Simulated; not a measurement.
# Simulated STM of Mo2NCl2 MXene, 2 layers, AA, part 2 of 4

Aim: Tersoff-Hamann images and vacuum spectra of Mo2NCl2 MXene, 2 layers, AA.

Plane-wave DFT, PBE-D3(BJ), built-in PAW (the session's first sound run).

So far. Step 2 (Relaxing the slab): The lattice constant a goes from 2.953 to 2.943 Å.

## 3. Band densities for the images

This step: plane-wave DFT, PBE-D3(BJ), built-in PAW; Tersoff-Hamann images.

In the Tersoff-Hamann model the current follows the density of the states between the Fermi level and the bias, at the tip's place. That density is a faint tail, so the mesh is dense, empty bands are added and converged tightly, and narrow windows give the spectrum.

The cell differs from the one that the last finished run ended in (c 60.151 → 32.995 Å).

input.yaml

```yaml
crystal:
  lattice:
    - [2.9433359911, 0.0, 0.0]
    - [-1.4716679956, 2.5490037402, 0.0]
    - [0.0, 0.0, 32.9950870537]
  atoms:
    - { symbol: Cl, position: [0.3333333333, 0.6666666667, 0.2576141104] }
    - { symbol: Mo, position: [0.6666666667, 0.3333333333, 0.3129827791] }
    - { symbol: "N", position: [0.0, 0.0, 0.3552525887] }
    - { symbol: Mo, position: [0.3333333333, 0.6666666667, 0.3975308684] }
    - { symbol: Cl, position: [0.6666666667, 0.3333333333, 0.4527622213] }
    - { symbol: Cl, position: [0.3333333333, 0.6666666667, 0.5472377787] }
    - { symbol: Mo, position: [0.6666666667, 0.3333333333, 0.6024691316] }
    - { symbol: "N", position: [0.0, 0.0, 0.6447474113] }
    - { symbol: Mo, position: [0.3333333333, 0.6666666667, 0.6870172209] }
    - { symbol: Cl, position: [0.6666666667, 0.3333333333, 0.7423858896] }
kpoints:
  mp_grid: { grid: [24, 24, 1] }
hamiltonian:
  xc: pbe
  dispersion: d3bj
scf:
  occupations: { method: fermi_dirac, width: 0.05 }
  convergence: { dr2_threshold: 1.0e-09 }
  n_extra_bands: 18
efield:
  axis: 3
  dipole_correction: true
  ramp_position: 0.97
  ramp_width: 0.06
output:
  band_densities:
    - { e_range: [-0.8, 0] }
    - { e_range: [-2.0, 0] }
    - { e_range: [-3.0, 0] }
    - { e_range: [0, 0.8] }
    - { e_range: [0, 2.0] }
    - { e_range: [0, 3.0] }
    - { e_range: [-3.0, -2.8] }
    - { e_range: [-2.8, -2.6] }
    - { e_range: [-2.6, -2.4] }
    - { e_range: [-2.4, -2.2] }
    - { e_range: [-2.2, -2.0] }
    - { e_range: [-2.0, -1.8] }
    - { e_range: [-1.8, -1.6] }
    - { e_range: [-1.6, -1.4] }
    - { e_range: [-1.4, -1.2] }
    - { e_range: [-1.2, -1.0] }
    - { e_range: [-1.0, -0.8] }
    - { e_range: [-0.8, -0.6] }
    - { e_range: [-0.6, -0.4] }
    - { e_range: [-0.4, -0.2] }
    - { e_range: [-0.2, 0.0] }
    - { e_range: [0.0, 0.2] }
    - { e_range: [0.2, 0.4] }
    - { e_range: [0.4, 0.6] }
    - { e_range: [0.6, 0.8] }
    - { e_range: [0.8, 1.0] }
    - { e_range: [1.0, 1.2] }
    - { e_range: [1.2, 1.4] }
    - { e_range: [1.4, 1.6] }
    - { e_range: [1.6, 1.8] }
    - { e_range: [1.8, 2.0] }
    - { e_range: [2.0, 2.2] }
    - { e_range: [2.2, 2.4] }
    - { e_range: [2.4, 2.6] }
    - { e_range: [2.6, 2.8] }
    - { e_range: [2.8, 3.0] }
  band_residual_tolerance: 0.0001
  dos: { projected: true, e_range: [-5, 4] }
  write_potential: true
  write_density: true
  volumetric_format: npy
```

Command:

```sh
dft run input.yaml --threads 4 --pin off --max-ram 12288MiB --backend cpu --events-out ev --progress --plain --runs-dir out
```

Numbers of over 12 decimals in the logs are rounded to 6 here.

Output:

```text
[...]
Crystal: 10 atoms, lattice volume = 247.548 Å³
Basis set: ecut = 420 eV, 4779 PW (Γ)
Bands: 65, of which v1, the nominal top of the filled ones, is band 47 counted from 1 (46 counted from 0)
Symmetry: 6 space group operations
k-points: 61 of 576 (time reversal used)
[...]
SCF iter   1: F=—  HF=-24916.342133 eV  |F-HF|=—  |Δ(HF+E_count)|=         —  Δρ=8.96e-3  dr2=6.90e-1  ethr=1.77e-3  p=0.000 e·Å  D=2.04e-13 V/Å  ΔV_dip=-0.00 eV  dr2_dipole=4.52e-9  V_vac-E_F(+/−)=5.27/5.27 eV  ⟨swp⟩=8.9  Hψ=20873  notcnv=0  defer=199
efield: sawtooth ramp at fractional position 0.9700 (set: `efield.ramp_position`, or a place that a band, a saddle search or an elastic batch's reference lends), width 0.0600; the density the first Hamiltonian is built on has a dipole p = 0.000 e·Å; the dipole correction subtracts the counter field D = 2.04e-13 V/Å, which shifts the + side's vacuum level by -0.00 eV against the − side's; the planar-averaged density in the ramp window peaks in size at 4.2e-5 e/Å³
[...]
SCF iter   2: F=—  HF=-24916.305456 eV  |F-HF|=—  |Δ(HF+E_count)|=   3.67e-2  Δρ=6.91e-3  dr2=1.78e-1  ethr=7.34e-4  p=-0.000 e·Å  D=-1.48e-5 V/Å  ΔV_dip=0.00 eV  dr2_dipole=5.57e-9  V_vac-E_F(+/−)=4.07/4.07 eV  ⟨swp⟩=3.0  Hψ=6755  notcnv=0  defer=393
[...]
SCF iter   9: F=-24916.275694 eV  HF=-24916.275694 eV  |F-HF|=1.93e-10  |Δ(HF+E_count)|=   2.39e-9  Δρ=4.14e-7  dr2=4.87e-10  ethr=1.06e-12  p=0.000 e·Å  D=7.32e-9 V/Å  ΔV_dip=-0.00 eV  dr2_dipole=5.35e-14  V_vac-E_F(+/−)=4.22/4.22 eV  ⟨swp⟩=17.5  Hψ=20542  notcnv=0
SCF 1 converged in 9 iterations: F = -24916.275694 eV  dr2 = 4.87e-10
[...]
SCF converged after 9 iterations
Free energy (F): -24916.275694 eV
[...]
Internal energy: -24916.230270 eV  (E = F + TS)
E sigma→0 (E₀):  -24916.252982 eV
Entropy (-TS):   -0.045424 eV (-4.542 meV/atom)
Fermi energy:    6.710434 eV
Dipole field:    D = -0.000000 V/Å  (p = -0.000000 e·Å, saw-weighted, corrected)
Work function:   Φ+ = 4.2167 eV   Φ− = 4.2167 eV
Levels:          The Fermi level and band energies are counted from a zero that moves with the ramp; work functions are not
[...]
--- Band table (eV; the first three rows and the last of 61) ---
  k-point 0: bands = [... 43 lower, 5.5071, 5.5149, 5.5149, 6.0134, 6.0349, 6.4563, 6.4563, 6.4573, ... 14 higher]
  k-point 1: bands = [... 43 lower, 5.4768, 5.5519, 5.5608, 6.0498, 6.0747, 6.4501, 6.4523, 6.5009, ... 14 higher]
  k-point 2: bands = [... 43 lower, 5.3197, 5.6547, 5.6650, 6.1016, 6.1340, 6.4262, 6.4322, 6.6221, ... 14 higher]
  k-point 60: bands = [... 43 lower, 6.2857, 6.4027, 6.4027, 6.4232, 6.4232, 7.6532, 7.6532, 7.6809, ... 14 higher]
--- Band densities, each state counted as filled ---
  window                                       electrons  max residual (eV)  cut levels
  e_range: [-0.8, 0]                            4.875000             5.0e-6           0
  e_range: [-2, 0]                             10.486111             5.0e-6           0
  e_range: [-3, 0]                             13.395833             5.0e-6           0
  e_range: [0, 0.8]                             4.284722             3.5e-5           0
  e_range: [0, 2]                              13.673611             3.5e-5           0
  e_range: [0, 3]                              20.072917             3.5e-5           0
  e_range: [-3, -2.8]                           0.916667             3.7e-6           0
  e_range: [-2.8, -2.6]                         0.645833             2.5e-6           0
  e_range: [-2.6, -2.4]                         0.604167             2.7e-6           0
  e_range: [-2.4, -2.2]                         0.333333             2.0e-6           0
  e_range: [-2.2, -2]                           0.409722             2.8e-6           0
  e_range: [-2, -1.8]                           0.770833             2.2e-6           0
  e_range: [-1.8, -1.6]                         1.312500             2.3e-6           0
  e_range: [-1.6, -1.4]                         0.812500             2.1e-6           0
  e_range: [-1.4, -1.2]                         0.840278             3.7e-6           0
  e_range: [-1.2, -1]                           1.062500             3.4e-6           0
  e_range: [-1, -0.8]                           0.812500             3.2e-6           0
  e_range: [-0.8, -0.6]                         0.819444             3.5e-6           0
  e_range: [-0.6, -0.4]                         0.847222             3.4e-6           0
  e_range: [-0.4, -0.2]                         2.041667             3.7e-6           0
  e_range: [-0.2, 0]                            1.166667             5.0e-6           0
  e_range: [0, 0.2]                             0.958333             2.4e-5           0
  e_range: [0.2, 0.4]                           0.937500             2.9e-5           0
  e_range: [0.4, 0.6]                           1.055556             3.4e-5           0
  e_range: [0.6, 0.8]                           1.333333             3.5e-5           0
  e_range: [0.8, 1]                             1.548611             3.5e-5           0
  e_range: [1, 1.2]                             2.458333             3.3e-5           0
  e_range: [1.2, 1.4]                           1.562500             3.5e-5           0
  e_range: [1.4, 1.6]                           1.250000             3.4e-5           0
  e_range: [1.6, 1.8]                           1.479167             3.4e-5           0
  e_range: [1.8, 2]                             1.090278             3.5e-5           0
  e_range: [2, 2.2]                             1.819444             3.4e-5           0
  e_range: [2.2, 2.4]                           1.104167             2.9e-5           0
  e_range: [2.4, 2.6]                           2.145833             3.5e-5           0
  e_range: [2.6, 2.8]                           0.722222             2.7e-5           0
  e_range: [2.8, 3]                             0.607639             3.3e-5           0
```

Elapsed: 46 s, on 4 threads of Arm Neoverse V1, shared host; peak memory 1.3 GiB.

Numbers from this step:

| Quantity | Value |
| --- | --- |
| energy at zero smearing | -24916.2530 eV |
| work function, upper face | 4.217 eV |
| dipole along the normal | -3.73e-7 e·Å |
| decay constant at -0.8 V | 1.217 Å⁻¹ |
| decay constant at -2 V | 1.265 Å⁻¹ |
| decay constant at -3 V | 1.291 Å⁻¹ |
| decay constant at +0.8 V | 1.160 Å⁻¹ |
| decay constant at +2 V | 1.089 Å⁻¹ |
| decay constant at +3 V | 0.9752 Å⁻¹ |

Tip height over the top atom over a1 and a2. Constant current at the density 1.402e-05 e/Å^3, sample bias +0.8 V.

Values in Å, 12 rows by 16 columns, each cell a mean:
```
3.495 3.496 3.498 3.501 3.504 3.506 3.507 3.508 3.508 3.507 3.505 3.503 3.500 3.497 3.495 3.495
3.496 3.499 3.503 3.506 3.510 3.513 3.514 3.514 3.513 3.511 3.508 3.504 3.500 3.497 3.495 3.495
3.499 3.503 3.507 3.511 3.515 3.517 3.518 3.518 3.515 3.512 3.508 3.503 3.499 3.496 3.495 3.496
3.501 3.506 3.511 3.515 3.519 3.520 3.520 3.518 3.514 3.509 3.504 3.500 3.495 3.494 3.494 3.496
3.502 3.508 3.513 3.516 3.519 3.519 3.518 3.515 3.510 3.504 3.499 3.494 3.491 3.491 3.493 3.496
3.503 3.509 3.513 3.515 3.517 3.516 3.513 3.509 3.503 3.497 3.492 3.489 3.487 3.488 3.492 3.496
3.502 3.507 3.510 3.512 3.512 3.509 3.505 3.501 3.495 3.490 3.486 3.484 3.484 3.487 3.491 3.496
3.501 3.505 3.507 3.507 3.506 3.503 3.499 3.494 3.489 3.485 3.483 3.482 3.484 3.487 3.492 3.496
3.500 3.501 3.502 3.501 3.500 3.497 3.493 3.489 3.486 3.483 3.483 3.483 3.486 3.489 3.493 3.496
3.497 3.497 3.497 3.497 3.495 3.494 3.491 3.489 3.488 3.487 3.487 3.488 3.490 3.492 3.494 3.496
3.495 3.495 3.495 3.495 3.495 3.495 3.494 3.493 3.493 3.493 3.493 3.494 3.494 3.495 3.495 3.495
3.494 3.494 3.495 3.496 3.498 3.499 3.499 3.500 3.500 3.500 3.499 3.499 3.498 3.496 3.495 3.495
```
Columns: a1 from 0 to 0.95; rows upwards: a2 from 0 to 0.95.

Tip height over the top atom over a1 and a2. Constant current at the density 1.356e-04 e/Å^3, sample bias +3 V.

Ten even steps from '_' (3.456 Å) to '@' (3.536 Å):
```
____..::--==++++********++++==--::..____
__....::--==++++******++++==--::....____
..::::--====++++++++++++====--::::......
::----====++++++++++++++====----::::::::
--======++++++++++++++++======----------
==++++++++++++++++++++++++++============
++++++++++++++++++++++++++++++++++++++++
******++++++++++++++**********######****
##****++++++++++++****########%%%%######
##****++++++++++****####%%%%%%%%%%%%%%##
##**++++++++++++**####%%%%@@@@@@@@%%%%##
**++++======++++**##%%%%@@@@@@@@@@%%%%##
++++========++++**##%%@@@@@@@@@@@@%%##**
====------====++**##%%@@@@@@@@@@%%##**++
----::::----==++##%%%%@@@@@@@@%%%%##++==
::::..::::--==++##%%%%@@@@@@%%%%##++==--
........::--==++####%%%%%%%%####++==--::
______..::--==++**##%%%%%%##**++==--::..
______..::--==++**########**++==--::..__
______..::--==++**######**++==--::..____
```
Columns: a1 from 0 to 0.95; rows upwards: a2 from 0 to 0.95.

Tip height over the top atom over a1 and a2. Constant current at the density 1.222e-05 e/Å^3, sample bias -0.8 V.

Ten even steps from '0' (3.480 Å) to '9' (3.520 Å):
```
00112345555554321100
01123344555443321100
11223444444443221111
22333444444433322222
33344444444443333333
44444444444444444444
55444444444455555555
65544444445566666666
65544444455677777777
65544444556788888887
65444444567889999887
65443445678899999887
54333345678999999876
43323345678999998765
32222345678999987654
21112345678999876543
11112345678888765432
00012345678887654321
00012345677776543210
00012345666665432100
```
Columns: a1 from 0 to 0.95; rows upwards: a2 from 0 to 0.95.

Tip height over the top atom over a1 and a2. Constant current at the density 1.902e-05 e/Å^3, sample bias -2 V.

Values in Å, 12 rows by 16 columns, each cell a mean:
```
3.495 3.495 3.496 3.496 3.496 3.496 3.495 3.495 3.495 3.496 3.496 3.496 3.496 3.496 3.496 3.495
3.497 3.496 3.494 3.493 3.491 3.490 3.489 3.489 3.490 3.491 3.493 3.494 3.495 3.497 3.497 3.497
3.498 3.496 3.493 3.490 3.487 3.485 3.485 3.485 3.487 3.490 3.493 3.496 3.498 3.499 3.500 3.499
3.499 3.496 3.491 3.487 3.484 3.483 3.483 3.485 3.489 3.493 3.497 3.501 3.503 3.504 3.504 3.503
3.500 3.495 3.491 3.487 3.484 3.484 3.485 3.489 3.494 3.499 3.503 3.507 3.509 3.509 3.508 3.505
3.501 3.495 3.491 3.487 3.486 3.487 3.490 3.495 3.501 3.506 3.510 3.513 3.514 3.513 3.511 3.506
3.501 3.496 3.492 3.490 3.490 3.493 3.497 3.502 3.508 3.512 3.516 3.518 3.517 3.515 3.511 3.506
3.500 3.496 3.493 3.493 3.495 3.498 3.503 3.508 3.513 3.516 3.518 3.519 3.517 3.514 3.510 3.505
3.499 3.496 3.495 3.495 3.499 3.502 3.507 3.511 3.515 3.518 3.518 3.518 3.515 3.512 3.507 3.503
3.497 3.496 3.496 3.498 3.501 3.504 3.508 3.511 3.514 3.515 3.515 3.513 3.510 3.507 3.503 3.500
3.496 3.496 3.497 3.498 3.501 3.504 3.506 3.508 3.510 3.510 3.509 3.507 3.505 3.502 3.500 3.497
3.495 3.495 3.497 3.498 3.500 3.501 3.502 3.503 3.504 3.503 3.502 3.501 3.500 3.498 3.497 3.496
```
Columns: a1 from 0 to 0.95; rows upwards: a2 from 0 to 0.95.

Density over a1 and a2. Constant height 3.5 Å over the top atom, sample bias -0.8 V.

Ten even steps from '_' (1.17 × 1e-5 e/Å³) to '@' (1.28 × 1e-5 e/Å³):
```
______..::--====++++++++====--::..______
____..::::--======++======--::::..______
....::::----============----::::........
::::::--------======--------::::::::::::
----------------------------------------
========--------------==================
++========--------========++++++++++++++
++++======------======++++**************
**++++====----====++++****############**
**++====------====++**####%%%%%%%%%%####
**++====----====++**####%%@@@@@@@@%%####
++====------====++**##%%@@@@@@@@@@%%##**
++==--------==++**##%%@@@@@@@@@@@@%%##**
==--::::::--==++**##%%@@@@@@@@@@%%##**++
--::::::::--==++**##%%@@@@@@@@%%##**++==
::......::--==++**##%%@@@@@@%%##**++==--
..____..::--==++**##%%%%%%%%##**++==--::
______..::--==++**##########**++==--::..
______..::--==++****####****++==--::..__
______..::--==++++******++++==--::..____
```
Columns: a1 from 0 to 0.95; rows upwards: a2 from 0 to 0.95.

The local density of states 4 A over the top atom by energy, zero at the Fermi level; values in e/(Å³ eV):

```csv
energy (eV),mean over the cell,over Cl (atom 10),over Mo (atom 9)
-2.90,1.6e-6,1.8e-6,1.5e-6
-2.70,1.6e-6,1.7e-6,1.5e-6
-2.50,9.3e-7,1.0e-6,8.5e-7
-2.30,6.0e-7,6.5e-7,5.5e-7
-2.10,6.9e-7,7.6e-7,6.0e-7
-1.90,2.0e-6,2.0e-6,1.9e-6
-1.70,2.4e-6,2.5e-6,2.3e-6
-1.50,9.8e-7,1.0e-6,9.0e-7
-1.30,7.6e-7,7.9e-7,6.5e-7
-1.10,1.3e-6,1.4e-6,1.2e-6
-0.90,1.2e-6,1.2e-6,1.1e-6
-0.70,2.2e-6,2.3e-6,2.2e-6
-0.50,4.6e-6,4.7e-6,4.6e-6
-0.30,7.7e-6,7.9e-6,7.7e-6
-0.10,3.6e-6,3.7e-6,3.7e-6
0.10,3.6e-6,3.6e-6,3.8e-6
0.30,3.6e-6,3.5e-6,3.8e-6
0.50,4.3e-6,4.1e-6,4.6e-6
0.70,1.0e-5,9.8e-6,1.1e-5
0.90,1.1e-5,1.1e-5,1.2e-5
1.10,1.2e-5,1.2e-5,1.3e-5
1.30,1.2e-5,1.1e-5,1.2e-5
1.50,1.3e-5,1.4e-5,1.3e-5
1.70,1.2e-5,1.3e-5,1.2e-5
1.90,1.9e-5,1.9e-5,1.9e-5
2.10,1.6e-5,1.6e-5,1.7e-5
2.30,1.3e-5,1.4e-5,1.3e-5
2.50,7.1e-5,7.5e-5,7.0e-5
2.70,3.3e-5,3.5e-5,3.2e-5
2.90,2.1e-5,2.4e-5,2.0e-5
```

States from 0 to 0.8 eV. The planar mean of the window's density by height over the top atom:

| height over the top atom (Å) | planar mean of the window's density (e/Å³) |
| --- | --- |
| 1.50 | 0.00146 |
| 1.75 | 8.1e-4 |
| 2.00 | 4.6e-4 |
| 2.25 | 2.6e-4 |
| 2.50 | 1.4e-4 |
| 2.75 | 8.1e-5 |
| 3.00 | 4.5e-5 |
| 3.25 | 2.5e-5 |
| 3.50 | 1.4e-5 |
| 3.75 | 7.8e-6 |
| 4.00 | 4.4e-6 |
| 4.25 | 2.4e-6 |
| 4.50 | 1.4e-6 |
| 4.75 | 7.7e-7 |
| 5.00 | 4.4e-7 |
| 5.25 | 2.5e-7 |
| 5.50 | 1.4e-7 |
| 5.75 | 8.1e-8 |
| 6.00 | 4.6e-8 |
| 6.25 | 2.7e-8 |
| 6.50 | 1.5e-8 |
| 6.75 | 8.9e-9 |

Projected DOS per atom over height of the atomic layer and energy from the Fermi level. Layers: Cl Mo N Mo Cl Cl Mo N Mo Cl from below.

Values in states/eV, 22 rows by 10 columns, each cell a mean:
```
0.15 0.84 0.83 0.84 0.16 0.16 0.84 0.83 0.84 0.15
0.14 0.87 0.76 0.88 0.14 0.14 0.88 0.76 0.87 0.14
0.12 0.61 0.42 0.58 0.11 0.11 0.58 0.42 0.61 0.12
0.20 1.23 0.84 1.22 0.20 0.20 1.22 0.84 1.23 0.20
0.14 1.28 0.60 1.27 0.14 0.14 1.27 0.60 1.28 0.14
0.17 1.35 0.21 1.36 0.17 0.17 1.36 0.21 1.35 0.17
0.21 1.72 0.17 1.71 0.21 0.21 1.71 0.17 1.72 0.21
0.28 1.78 0.09 1.78 0.28 0.28 1.78 0.09 1.78 0.28
0.19 1.16 0.05 1.16 0.18 0.18 1.16 0.05 1.16 0.19
0.15 1.06 0.09 1.06 0.15 0.15 1.06 0.09 1.06 0.15
0.26 1.46 0.29 1.45 0.25 0.25 1.45 0.29 1.46 0.26
0.12 0.83 0.23 0.85 0.12 0.12 0.85 0.23 0.83 0.12
0.17 0.80 0.16 0.79 0.16 0.16 0.79 0.16 0.80 0.17
0.16 0.99 0.27 0.99 0.16 0.16 0.99 0.27 0.99 0.16
0.12 0.60 0.17 0.61 0.12 0.12 0.61 0.17 0.60 0.12
0.19 0.32 0.12 0.32 0.18 0.18 0.32 0.12 0.32 0.19
0.36 0.51 0.19 0.51 0.34 0.34 0.51 0.19 0.51 0.36
0.69 0.40 0.27 0.40 0.65 0.65 0.40 0.27 0.40 0.69
0.50 0.30 0.05 0.30 0.50 0.50 0.30 0.05 0.30 0.50
0.67 0.37 0.04 0.37 0.68 0.68 0.37 0.04 0.37 0.67
0.70 0.39 0.07 0.39 0.69 0.69 0.39 0.07 0.39 0.70
0.77 0.57 0.95 0.56 0.80 0.80 0.56 0.95 0.57 0.77
```
Columns: height of the atomic layer (Å) from 8.5 to 24.5 (not evenly spaced); rows upwards: energy from the Fermi level (eV) from -4.97 to 3.92.

Band density in the ca plane at fractional y = 0.333, with atoms of Mo and Cl within 0.2 Å of it.

Ten steps, logarithmic in the rise over the least value, from '0' (0.00 Å⁻³) to '9' (0.24 Å⁻³), each cell a mean:
```
00000000000000001223346899753246664356542111
00000000000000001111358999974235542356653111
00000000000000000111369999974234542454553111
00000000000000001112357999863235542356653111
00000000000000001233335798753346764345542112
00000000000000001344434676543456886423321112
00000000000000011345434565434556887421211112
00000000000000001344334676543456876333321112
```
Columns run along c (16.0 Å, from fractional 0.04 to 0.53 of the cell), rows up along a (2.9 Å). Atoms in or near the plane, at fractional coordinates: Mo at (0.31, 0.67), Cl at (0.45, 0.67).

Band density in the ca plane at fractional y = 0.333, with atoms of Mo and Cl within 0.2 Å of it.

Values in Å⁻³, 5 rows by 16 columns, each cell a mean:
```
0.00 0.00 0.00 0.00 0.00 0.00 0.01 0.02 0.24 0.26 0.03 0.10 0.04 0.08 0.03 0.01
0.00 0.00 0.00 0.00 0.00 0.00 0.00 0.04 0.42 0.39 0.04 0.06 0.03 0.05 0.04 0.00
0.00 0.00 0.00 0.00 0.00 0.00 0.01 0.02 0.24 0.26 0.03 0.10 0.04 0.08 0.03 0.01
0.00 0.00 0.00 0.00 0.00 0.00 0.02 0.03 0.08 0.08 0.04 0.14 0.12 0.02 0.01 0.01
0.00 0.00 0.00 0.00 0.00 0.00 0.02 0.03 0.08 0.08 0.04 0.14 0.12 0.02 0.01 0.01
```
Columns run along c (16.0 Å, from fractional 0.04 to 0.53 of the cell), rows up along a (2.9 Å). Atoms in or near the plane, at fractional coordinates: Mo at (0.31, 0.67), Cl at (0.45, 0.67).

(Continued in part 3 of 4.)

[Logs are printed without paths, hosts, clocks, repeated set-up lines and the standing remarks that a program may print on its own settings, such as how far it seeks lower states.]

[Hosts, paths, dates, database ids (printed as entryN), source tags and the programs' standing remarks are cut or masked in the printed files.]
